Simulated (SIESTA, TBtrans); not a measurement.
# Transport through 1 layer of NaF(001) between Nb(100) leads, first of a series, part 3 of 4

How does the conductance change along a series of junctions, the first being 1 layer of NaF(001) between Nb(100) leads? The current runs along the third cell vector; the first and last atoms are layers of the leads.

SIESTA 5.4.2 and TBtrans 5.4.2; PBEsol, numerical atomic orbitals (SZP), PseudoDojo norm-conserving files converted to PSML; Green functions with half-infinite leads (the session's first sound run).

So far, conductance (G₀): step 4 (transmission at zero bias, 15 atoms, case layers 1) 0.192; step 6 (16 atoms, case layers 2) 0.0263; step 8 (19 atoms, case layers 3) 0.0116.

**9. Self-consistent junction, 0 V, 20 atoms, case layers 4**

This step: PBEsol, numerical atomic orbitals (SZP), PseudoDojo norm-conserving files converted to PSML; periodic run of the junction (SIESTA 5.4.2).

System of this step: 4 layers of NaF(001) between Nb(100) leads. The cell holds 20 atoms: 12 Nb, 4 F and 4 Na. Cell: a = 3.320 Å, b = 3.320 Å, c = 30.160 Å, α = 90.0°, β = 90.0°, γ = 90.0°. Regions: left electrode layer, 4 atoms (4 Nb); scattering region, 12 atoms (4 Nb, 4 F and 4 Na); right electrode layer, 4 atoms (4 Nb). The structure's axis is c.

Changed here: layers 4.

DEV.fdf

```
SystemLabel DEV
NumberOfAtoms 20
NumberOfSpecies 3
%block ChemicalSpeciesLabel
  1 41 Nb
  2 9 F
  3 11 Na
%endblock ChemicalSpeciesLabel
LatticeConstant 1.0 Ang
%block LatticeVectors
  3.320000 0.000000 0.000000
  0.000000 3.320000 0.000000
  0.000000 0.000000 30.160000
%endblock LatticeVectors
AtomicCoordinatesFormat Ang
%block AtomicCoordinatesAndAtomicSpecies
  0.000000 0.000000 0.830000 1
  1.660000 1.660000 2.490000 1
  0.000000 0.000000 4.150000 1
  1.660000 1.660000 5.810000 1
  0.000000 0.000000 7.470000 1
  1.660000 1.660000 9.130000 1
  1.660000 1.660000 11.630000 2
  0.000000 0.000000 11.630000 3
  0.000000 0.000000 13.930000 2
  1.660000 1.660000 13.930000 3
  1.660000 1.660000 16.230000 2
  0.000000 0.000000 16.230000 3
  0.000000 0.000000 18.530000 2
  1.660000 1.660000 18.530000 3
  0.000000 0.000000 21.030000 1
  1.660000 1.660000 22.690000 1
  0.000000 0.000000 24.350000 1
  1.660000 1.660000 26.010000 1
  0.000000 0.000000 27.670000 1
  1.660000 1.660000 29.330000 1
%endblock AtomicCoordinatesAndAtomicSpecies
XC.Functional GGA
XC.Authors PBEsol
PAO.BasisSize SZP
PAO.EnergyShift 0.01 Ry
PAO.SplitNorm 0.15
Mesh.Cutoff 300 Ry
ElectronicTemperature 300 K
Spin non-polarized
MaxSCFIterations 200
SCF.MustConverge true
SCF.DM.Tolerance 0.0001
SCF.H.Tolerance 0.001 eV
SCF.Mixer.Method Pulay
SCF.Mixer.Weight 0.05
SCF.Mixer.History 10
WriteMullikenPop 1
%block kgrid.MonkhorstPack
  8 0 0 0.0
  0 8 0 0.0
  0 0 2 0.0
%endblock kgrid.MonkhorstPack
%block TS.Elecs
  Left
  Right
%endblock TS.Elecs
%block TS.Elec.Left
  HS ELEC.TSHS
  DM-init bulk
  chemical-potential Left
  semi-inf-direction -A3
  electrode-position 1
  bulk true
  Eta 0.0001 eV
  Out-of-core true
  tbt.Out-of-core false
%endblock TS.Elec.Left
%block TS.Elec.Right
  HS ELEC.TSHS
  DM-init bulk
  chemical-potential Right
  semi-inf-direction +A3
  electrode-position end -1
  bulk true
  Eta 0.0001 eV
  Out-of-core true
  tbt.Out-of-core false
%endblock TS.Elec.Right
%block TS.ChemPots
  Left
  Right
%endblock TS.ChemPots
%block TS.ChemPot.Left
  mu V/2
  contour.eq
    begin
      C-Left
      T-Left
    end
%endblock TS.ChemPot.Left
%block TS.Contour.C-Left
  part circle
  from -80.0 eV + V/2 to -10 kT + V/2
  points 40
  method g-legendre
%endblock TS.Contour.C-Left
%block TS.Contour.T-Left
  part tail
  from prev to inf
  points 10
  method g-fermi
%endblock TS.Contour.T-Left
%block TS.ChemPot.Right
  mu -V/2
  contour.eq
    begin
      C-Right
      T-Right
    end
%endblock TS.ChemPot.Right
%block TS.Contour.C-Right
  part circle
  from -80.0 eV - V/2 to -10 kT - V/2
  points 40
  method g-legendre
%endblock TS.Contour.C-Right
%block TS.Contour.T-Right
  part tail
  from prev to inf
  points 10
  method g-fermi
%endblock TS.Contour.T-Right
TS.Elecs.Neglect.Principal true
TS.Contours.Eq.Pole 2.5 eV
%block TS.Contours.nEq
  neq
%endblock TS.Contours.nEq
%block TS.Contour.nEq.neq
  part line
  from -|V|/2 - 5 kT to |V|/2 + 5 kT
  delta 0.02 eV
  method mid-rule
%endblock TS.Contour.nEq.neq
Diag.ParallelOverK true
SaveElectrostaticPotential true
DM.UseSaveDM true
SolutionMethod diagon
TS.HS.Save true
```

Launch:

```
$ OMP_NUM_THREADS=1 mpirun -n 4 siesta DEV.fdf > s3.scf0.out
```

The log of the run:

```text
[...]
initatomlists: Number of atoms, orbitals, and projectors:     20   224   300
siesta: k-grid: Number of k-points = 77
Attempting to read DM from file... Failed...
InitMesh: MESH = 36 x 36 x 320 = 414720
[...]
iscf     Eharris(eV)        E_KS(eV)     FreeEng(eV)     dDmax    Ef(eV) dHmax(eV)
[...]
scf:   37   -27959.501774   -27959.501763   -27959.545624  0.000038 -3.903789  0.002967
   scf:   38   -27959.501783   -27959.501773   -27959.545624  0.000059 -3.903797  0.001552
   scf:   39   -27959.501777   -27959.501775   -27959.545624  0.000040 -3.903764  0.001251
   scf:   40   -27959.501775   -27959.501775   -27959.545625  0.000048 -3.903746  0.000553
[...]
SCF Convergence by DM+H criterion
max |DM_out - DM_in|         :     0.0000477051
max |H_out - H_in|      (eV) :     0.0005533160
SCF cycle converged after 40 iterations
siesta:         Total =  -27959.501775
siesta:         Fermi =      -3.903746
Job completed
```

Run time: 78 s. Hardware: 4 MPI ranks of Arm Neoverse V2, shared host; peak memory 1 GiB.

Counted from each run's Fermi level, the end layer's on-site energies lie 5.8e-4 eV from those of the bulk electrode, a small step on average. The largest force on an atom between the electrode layers is 1.2 eV/Å, so this geometry lies well off its minimum at this level.

**10. T(E) at 0 V, 20 atoms, case layers 4**

This step: PBEsol, numerical atomic orbitals (SZP), PseudoDojo norm-conserving files converted to PSML; Hamiltonian of the periodic cell between leads' self-energies (TBtrans 5.4.2).

TBT.fdf

```
TS.Voltage 0 eV
TBT.HS DEV.TSHS
%block TBT.k
  16 0 0 0.0
  0 16 0 0.0
  0 0 1 0.0
%endblock TBT.k
%block TBT.Contour.line
  from -1.02 eV to 1.02 eV
  delta 0.04 eV
  method mid-rule
%endblock TBT.Contour.line
TBT.T.Bulk true
TBT.DOS.Gf true
TBT.T.Eig 0
TBT.Elecs.Eta 0.0001 eV
%include DEV.fdf
```

Launch:

```
$ OMP_NUM_THREADS=1 mpirun -n 4 tbtrans TBT.fdf > s3.tbt0.out
```

The log of the run:

```text
[set-up: chosen lines alone; mixer, timer, moment and ruler lines and repeats of a warning are left out throughout]
                           *  WELCOME TO TBtrans  *
reinit: Reading from file TBT.fdf
reinit: System Label: DEV
tbt: Number of transport k-points = 130
tbt: Electronic temperature (reference)             =  300.0000 K
tbt: No applied bias
tbt:           >> Electrodes <<
tbt: >> Left
tbt:   Chemical shift                               =    0.000000 eV
tbt:   Electronic temperature                       =  300.000000 K
[...]
tbt:   Chemical shift                               =    0.000000 eV
tbt:   Electronic temperature                       =  300.000000 K
tbt:   Electrode self-energy imaginary Eta          =  0.1000E-03 eV
ts:              >> TBtrans contour <<
 Left principal cell is perfect!
 Right principal cell is perfect!
Region (12): [A]-device
  [ 5 -- 16 ]
  [ 1 -- 4 ]
  [ 17 -- 20 ]
  [ 12 -- 16 ]
Region (3): [TRI] device region
tbt: [memory] sum of electrode and sparse: 4.795 MB
tbt: Estimated file size of DEV.TBT.nc: 5.750 MB
[...]
Currents (ensure entire Fermi function window):
Left -> Right, V [V] / I [A]:  0.00000     V /  0.00000     A
Left -> Right, V [V] / P [W]:  0.00000     V /  0.00000     W
```

Wall time 32 s (4 MPI ranks); peak memory 0.21 GiB.

One spin. The transmission by energy, zero at the Fermi level:

energy (eV), transmission and a bar:
```
   -1.000     0.0001 
   -0.920     0.0002 
   -0.880     0.0002 
   -0.800     0.0001 
   -0.720     0.0004 
   -0.640     0.0003 
   -0.600     0.0004 
   -0.520     0.0001 
   -0.440     0.0001 
   -0.360     0.0105 ####
   -0.320     0.0002 
   -0.240     0.0003 
   -0.160     0.0022 #
   -0.120     0.0015 
   -0.040     0.0021 #
    0.000     0.0033 #
    0.040     0.0047 ##
    0.120     0.0228 ########
    0.160     0.0202 #######
    0.240     0.0158 #####
    0.320     0.0126 ####
    0.360     0.0020 #
    0.440     0.0422 ##############
    0.520     0.0424 ##############
    0.600     0.0422 ##############
    0.640     0.0460 ###############
    0.720     0.0425 ##############
    0.800     0.0433 ###############
    0.880     0.0518 #################
    0.920     0.0656 ######################
    1.000     0.0892 ##############################
```

The conductance is 0.00392 G0, 0.020 times that of the case layers 1. That is a thermal mean; T at the Fermi level itself gives 0.00329 G0. The thermopower is negative, since T(E) rises through the Fermi level. Per area that is a resistance of 0.363 Ω µm².

**11. Self-consistent junction, 0 V, 23 atoms, case layers 5**

This step: PBEsol, numerical atomic orbitals (SZP), PseudoDojo norm-conserving files converted to PSML; periodic run of the junction (SIESTA 5.4.2).

System of this step: 5 layers of NaF(001) between Nb(100) leads. The cell holds 23 atoms: 13 Nb, 5 F and 5 Na. Cell: a = 3.320 Å, b = 3.320 Å, c = 34.120 Å, α = 90.0°, β = 90.0°, γ = 90.0°. Regions: left electrode layer, 4 atoms (4 Nb); scattering region, 15 atoms (5 Nb, 5 F and 5 Na); right electrode layer, 4 atoms (4 Nb). The structure's axis is c.

Changed here: layers 5.

Changes to DEV.fdf since step 9:

```diff
@@ -1,3 +1,3 @@
 SystemLabel DEV
-NumberOfAtoms 20
+NumberOfAtoms 23
 NumberOfSpecies 3
@@ -12,3 +12,3 @@
   0.000000 3.320000 0.000000
-  0.000000 0.000000 30.160000
+  0.000000 0.000000 34.120000
 %endblock LatticeVectors
@@ -30,8 +30,11 @@
   1.660000 1.660000 18.530000 3
-  0.000000 0.000000 21.030000 1
-  1.660000 1.660000 22.690000 1
-  0.000000 0.000000 24.350000 1
-  1.660000 1.660000 26.010000 1
-  0.000000 0.000000 27.670000 1
-  1.660000 1.660000 29.330000 1
+  1.660000 1.660000 20.830000 2
+  0.000000 0.000000 20.830000 3
+  1.660000 1.660000 23.330000 1
+  0.000000 0.000000 24.990000 1
+  1.660000 1.660000 26.650000 1
+  0.000000 0.000000 28.310000 1
+  1.660000 1.660000 29.970000 1
+  0.000000 0.000000 31.630000 1
+  1.660000 1.660000 33.290000 1
 %endblock AtomicCoordinatesAndAtomicSpecies
```

Launch:

```
$ OMP_NUM_THREADS=1 mpirun -n 4 siesta DEV.fdf > s4.scf0.out
```

The log of the run:

```text
[...]
initatomlists: Number of atoms, orbitals, and projectors:     23   254   339
siesta: k-grid: Number of k-points = 77
Attempting to read DM from file... Failed...
InitMesh: MESH = 36 x 36 x 360 = 466560
[...]
iscf     Eharris(eV)        E_KS(eV)     FreeEng(eV)     dDmax    Ef(eV) dHmax(eV)
[...]
scf:   29   -31563.945288   -31563.945312   -31564.000824  0.000123 -3.887798  0.018387
   scf:   30   -31563.945348   -31563.945333   -31564.000831  0.000078 -3.887868  0.001317
   scf:   31   -31563.945338   -31563.945335   -31564.000831  0.000023 -3.887866  0.001257
   scf:   32   -31563.945338   -31563.945336   -31564.000831  0.000005 -3.887865  0.000702
[...]
SCF Convergence by DM+H criterion
max |DM_out - DM_in|         :     0.0000050403
max |H_out - H_in|      (eV) :     0.0007024573
SCF cycle converged after 32 iterations
siesta:         Total =  -31563.945336
siesta:         Fermi =      -3.887865
Job completed
```

Run time: 80 s. Hardware: 4 MPI ranks; peak memory 1.1 GiB.

Counted from each run's Fermi level, the end layer's on-site energies lie 0.0046 eV from those of the bulk electrode, a small step on average. The largest force on an atom between the electrode layers is 1.2 eV/Å, so this geometry lies well off its minimum at this level.

**12. Transmission at zero bias, 23 atoms, case layers 5**

This step: PBEsol, numerical atomic orbitals (SZP), PseudoDojo norm-conserving files converted to PSML; Hamiltonian of the periodic cell between leads' self-energies (TBtrans 5.4.2).

TBT.fdf is that of step 10.

Launch:

```
$ OMP_NUM_THREADS=1 mpirun -n 4 tbtrans TBT.fdf > s4.tbt0.out
```

The log of the run:

```text
[set-up: chosen lines alone; mixer, timer, moment and ruler lines and repeats of a warning are left out throughout]
                           *  WELCOME TO TBtrans  *
reinit: Reading from file TBT.fdf
reinit: System Label: DEV
tbt: Number of transport k-points = 130
tbt: Electronic temperature (reference)             =  300.0000 K
tbt: No applied bias
tbt:           >> Electrodes <<
tbt: >> Left
tbt:   Chemical shift                               =    0.000000 eV
tbt:   Electronic temperature                       =  300.000000 K
[...]
tbt:   Chemical shift                               =    0.000000 eV
tbt:   Electronic temperature                       =  300.000000 K
tbt:   Electrode self-energy imaginary Eta          =  0.1000E-03 eV
ts:              >> TBtrans contour <<
 Left principal cell is perfect!
 Right principal cell is perfect!
Region (15): [A]-device
  [ 5 -- 19 ]
  [ 1 -- 4 ]
  [ 20 -- 23 ]
  [ 16 -- 19 ]
Region (3): [TRI] device region
tbt: [memory] sum of electrode and sparse: 5.277 MB
tbt: Estimated file size of DEV.TBT.nc: 6.509 MB
[...]
Currents (ensure entire Fermi function window):
Left -> Right, V [V] / I [A]:  0.00000     V /  0.00000     A
Left -> Right, V [V] / P [W]:  0.00000     V /  0.00000     W
```

Elapsed: 32 s, on 4 MPI ranks; peak memory 0.21 GiB.

One spin. Transmission against energy, zero at the Fermi level:

```csv
energy (eV),transmission
-1.000,3.1e-6
-0.920,6.1e-6
-0.880,7.9e-6
-0.800,6.8e-6
-0.720,1.8e-5
-0.640,3.1e-5
-0.600,3.3e-5
-0.520,1.4e-5
-0.440,1.1e-5
-0.360,0.00112
-0.320,9.4e-5
-0.240,4.5e-5
-0.160,4.9e-4
-0.120,3.3e-4
-0.040,4.8e-4
0.000,0.00107
0.040,0.00200
0.120,0.0197
0.160,0.0177
0.240,0.0139
0.320,0.00883
0.360,7.9e-4
0.440,0.0411
0.520,0.0432
0.600,0.0474
0.640,0.0568
0.720,0.0398
0.800,0.0412
0.880,0.0550
0.920,0.0667
0.960,0.0787
1.000,0.0735
```

The conductance is 0.00160 G0, 0.0084 times that of the case layers 1. That is a thermal mean; T at the Fermi level itself gives 0.00107 G0. The thermopower is negative, since T(E) rises through the Fermi level. Per area that is a resistance of 0.889 Ω µm².

**13. Self-consistent junction, 0 V, 24 atoms, case layers 6**

This step: PBEsol, numerical atomic orbitals (SZP), PseudoDojo norm-conserving files converted to PSML; periodic run of the junction (SIESTA 5.4.2).

System of this step: 6 layers of NaF(001) between Nb(100) leads. The cell holds 24 atoms: 12 Nb, 6 F and 6 Na. Cell: a = 3.320 Å, b = 3.320 Å, c = 34.760 Å, α = 90.0°, β = 90.0°, γ = 90.0°. Regions: left electrode layer, 4 atoms (4 Nb); scattering region, 16 atoms (4 Nb, 6 F and 6 Na); right electrode layer, 4 atoms (4 Nb). The structure's axis is c.

Changed here: layers 6.

Changes to DEV.fdf since step 11:

```diff
@@ -1,3 +1,3 @@
 SystemLabel DEV
-NumberOfAtoms 23
+NumberOfAtoms 24
 NumberOfSpecies 3
@@ -12,3 +12,3 @@
   0.000000 3.320000 0.000000
-  0.000000 0.000000 34.120000
+  0.000000 0.000000 34.760000
 %endblock LatticeVectors
@@ -32,9 +32,10 @@
   0.000000 0.000000 20.830000 3
-  1.660000 1.660000 23.330000 1
-  0.000000 0.000000 24.990000 1
-  1.660000 1.660000 26.650000 1
-  0.000000 0.000000 28.310000 1
-  1.660000 1.660000 29.970000 1
-  0.000000 0.000000 31.630000 1
-  1.660000 1.660000 33.290000 1
+  0.000000 0.000000 23.130000 2
+  1.660000 1.660000 23.130000 3
+  0.000000 0.000000 25.630000 1
+  1.660000 1.660000 27.290000 1
+  0.000000 0.000000 28.950000 1
+  1.660000 1.660000 30.610000 1
+  0.000000 0.000000 32.270000 1
+  1.660000 1.660000 33.930000 1
 %endblock AtomicCoordinatesAndAtomicSpecies
```

Launch:

```
$ OMP_NUM_THREADS=1 mpirun -n 4 siesta DEV.fdf > s5.scf0.out
```

The log of the run:

```text
[...]
initatomlists: Number of atoms, orbitals, and projectors:     24   258   342
siesta: k-grid: Number of k-points = 77
Attempting to read DM from file... Failed...
InitMesh: MESH = 36 x 36 x 384 = 497664
[...]
iscf     Eharris(eV)        E_KS(eV)     FreeEng(eV)     dDmax    Ef(eV) dHmax(eV)
[...]
scf:   32   -31782.288370   -31782.288360   -31782.332369  0.000072 -3.851932  0.002782
   scf:   33   -31782.288369   -31782.288365   -31782.332370  0.000031 -3.851864  0.001140
   scf:   34   -31782.288368   -31782.288366   -31782.332370  0.000035 -3.851835  0.001413
   scf:   35   -31782.288367   -31782.288367   -31782.332370  0.000044 -3.851791  0.000998
[...]
SCF Convergence by DM+H criterion
max |DM_out - DM_in|         :     0.0000444303
max |H_out - H_in|      (eV) :     0.0009981950
SCF cycle converged after 35 iterations
siesta:         Total =  -31782.288367
siesta:         Fermi =      -3.851791
Job completed
```

Wall time 84 s (4 MPI ranks); peak memory 1.1 GiB.

Counted from each run's Fermi level, the end layer's on-site energies lie 5.5e-4 eV from those of the bulk electrode, a small step on average. The largest force on an atom between the electrode layers is 1.2 eV/Å, so this geometry lies well off its minimum at this level.

**14. T(E) at 0 V, 24 atoms, case layers 6**

This step: PBEsol, numerical atomic orbitals (SZP), PseudoDojo norm-conserving files converted to PSML; Hamiltonian of the periodic cell between leads' self-energies (TBtrans 5.4.2).

TBT.fdf is that of step 12.

Launch:

```
$ OMP_NUM_THREADS=1 mpirun -n 4 tbtrans TBT.fdf > s5.tbt0.out
```

The log of the run:

```text
[set-up: chosen lines alone; mixer, timer, moment and ruler lines and repeats of a warning are left out throughout]
                           *  WELCOME TO TBtrans  *
reinit: Reading from file TBT.fdf
reinit: System Label: DEV
tbt: Number of transport k-points = 130
tbt: Electronic temperature (reference)             =  300.0000 K
tbt: No applied bias
tbt:           >> Electrodes <<
tbt: >> Left
tbt:   Chemical shift                               =    0.000000 eV
tbt:   Electronic temperature                       =  300.000000 K
[...]
tbt:   Chemical shift                               =    0.000000 eV
tbt:   Electronic temperature                       =  300.000000 K
tbt:   Electrode self-energy imaginary Eta          =  0.1000E-03 eV
ts:              >> TBtrans contour <<
 Left principal cell is perfect!
 Right principal cell is perfect!
Region (16): [A]-device
  [ 5 -- 20 ]
  [ 1 -- 4 ]
  [ 21 -- 24 ]
  [ 16 -- 20 ]
Region (4): [TRI] device region
tbt: [memory] sum of electrode and sparse: 5.264 MB
tbt: Estimated file size of DEV.TBT.nc: 6.610 MB
[...]
Currents (ensure entire Fermi function window):
Left -> Right, V [V] / I [A]:  0.00000     V /  0.00000     A
Left -> Right, V [V] / P [W]:  0.00000     V /  0.00000     W
```

Elapsed: 31 s, on 4 MPI ranks; peak memory 0.23 GiB.

One spin. The transmission by energy, zero at the Fermi level:

| energy (eV) | transmission |
| --- | --- |
| -1.000 | 1.0e-5 |
| -0.920 | 1.5e-5 |
| -0.880 | 1.4e-5 |
| -0.800 | 1.1e-5 |
| -0.720 | 2.0e-5 |
| -0.640 | 1.7e-5 |
| -0.600 | 1.8e-5 |
| -0.520 | 6.2e-6 |
| -0.440 | 5.2e-6 |
| -0.360 | 9.4e-5 |
| -0.320 | 1.1e-5 |
| -0.240 | 1.3e-5 |
| -0.160 | 1.4e-4 |
| -0.120 | 9.6e-5 |
| -0.040 | 1.6e-4 |
| 0.000 | 3.5e-4 |
| 0.040 | 6.9e-4 |
| 0.120 | 0.0123 |
| 0.160 | 0.00818 |
| 0.240 | 0.0154 |
| 0.320 | 0.00936 |
| 0.360 | 0.00116 |
| 0.440 | 0.0430 |
| 0.520 | 0.0404 |
| 0.600 | 0.0450 |
| 0.640 | 0.0426 |
| 0.720 | 0.0340 |
| 0.800 | 0.0402 |
| 0.880 | 0.0549 |
| 0.920 | 0.0563 |
| 1.000 | 0.0706 |

The conductance is 6.3e-4 G0, 0.0033 times that of the case layers 1. That is a thermal mean; T at the Fermi level itself gives 3.5e-4 G0. The thermopower is negative, since T(E) rises through the Fermi level. Per area that is a resistance of 2.25 Ω µm².

(Part 3 of 4 ends here.)

[Logs are printed without paths, hosts, clocks, repeated set-up lines and the standing remarks that a program may print on its own settings, such as how far it seeks lower states.]

[Hosts, paths, dates, database ids (printed as entryN), source tags and the programs' standing remarks are cut or masked in the printed files.]

[The hand estimate by Mott's formula is printed only where it lies within 25 % of the full integral.]
